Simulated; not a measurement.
# Settings and their price: random zinc-blende (Al, Ga, In)P solid solution (64 atoms)

The cell holds 64 atoms: 11 Ga, 32 P, 10 Al and 11 In. Cell: a = 11.188 Å, b = 11.188 Å, c = 11.188 Å, α = 90.0°, β = 90.0°, γ = 90.0°. It derives from AlP and InP and GaP. Zinc-blende lattice (a = 5.594 Å, the mean of the end members), 2 x 2 x 2 cells, metal sites filled at random with 10 Al, 11 Ga, 11 In; not relaxed, displaced by a Gaussian of 0.02 Å.

Geometry: as built.

Reference run: Kohn-Sham DFT, PBE, PAW (set soft_2), plane waves, cutoff 420 eV, Γ point, gaussian smearing of 0.05 eV.

| Item | Value |
| --- | --- |
| r.m.s. force component | 0.6514 eV/Å |
| pressure | 4.036 GPa |
| gap (highest filled to lowest empty level) | 1.542 eV |
| SCF cycles | 8 |
| time | 10 s on 8 threads of Intel Xeon Platinum 8488C (Sapphire Rapids), shared host |

**Question.** The same geometry is run again with each of these changes. How far do the results move, and how long does each run take?
- own harder PAW set (1020 eV)
- support functions low
- spin polarised
- functional r2SCAN (500 eV)
- cutoff 200 eV
- cutoff 500 eV
- crystal.symmetry.detect = false and total_charge = -1

Each row is set against the plane-wave reference (Kohn-Sham DFT, PBE, PAW (set soft_2), plane waves; r.m.s. force component 0.651 eV/Å). Energies are set beside the reference only for runs with its functional, potentials and electron count. The program adds a Pulay correction for the finite basis to its stress, so pressure follows the cutoff otherwise than in a code without one. Times are for 8 threads of Intel Xeon Platinum 8488C (Sapphire Rapids), shared host. The reference's time includes ELF and grids, which some other runs skip.

```csv
run,"Δ force, r.m.s. (meV/Å)",share of r.m.s. force (%),Δ energy (meV/atom),Δ pressure (GPa),Δ gap (eV),cycles,time,host memory (GiB)
reference,-,-,-,-,-,8,10 s,1.7
own harder PAW set (1020 eV),0.849,0.130,-,-0.0025,3.0e-4,11,45 s,7.1
support functions low,0.303,0.0466,-1.08,0.0034,3.0e-4,14,74 s,2.5
spin polarised §,0.016,0.0025,0,0,0,12,11 s,2.5
functional r2SCAN (500 eV),27.8,4.27,-,-1.77,0.283,9,21 s,4.2
cutoff 200 eV,33.1,5.09,3046,0.541,0.073,10,3.4 s,0.87
cutoff 500 eV,0.173,0.0265,-0.767,-0.0031,1.0e-4,8,10 s,2.2
crystal.symmetry.detect = false and total_charge = -1,35.8,5.50,-,-,-,10,8.8 s,1.7
```

§ No starting moments were typed, so this run doesn't test for magnetism.

Among the changes of functional, dispersion, potentials or spin set against this reference that can be judged, functional r2SCAN (500 eV) moves the forces most, by 28 meV/Å r.m.s. (4.3 %). Left aside, for changing more than the model or being in doubt: spin polarised (0.016 meV/Å). Among numerical settings the force difference runs from 0.17 meV/Å (cutoff 500 eV) to 33 meV/Å (cutoff 200 eV). At 64 atoms the run with support functions low takes roughly 7.2 times the time of plane waves (whose run also made extra analyses, so the like-for-like ratio is larger), in 14 SCF cycles against 8. Differences between support functions and plane waves include what basis error the plane-wave run still has. 

[Logs are printed without paths, hosts, clocks, repeated set-up lines and the standing remarks that a program may print on its own settings, such as how far it seeks lower states.]

[Hosts, paths, dates, database ids (printed as entryN), source tags and the programs' standing remarks are cut or masked in the printed files.]
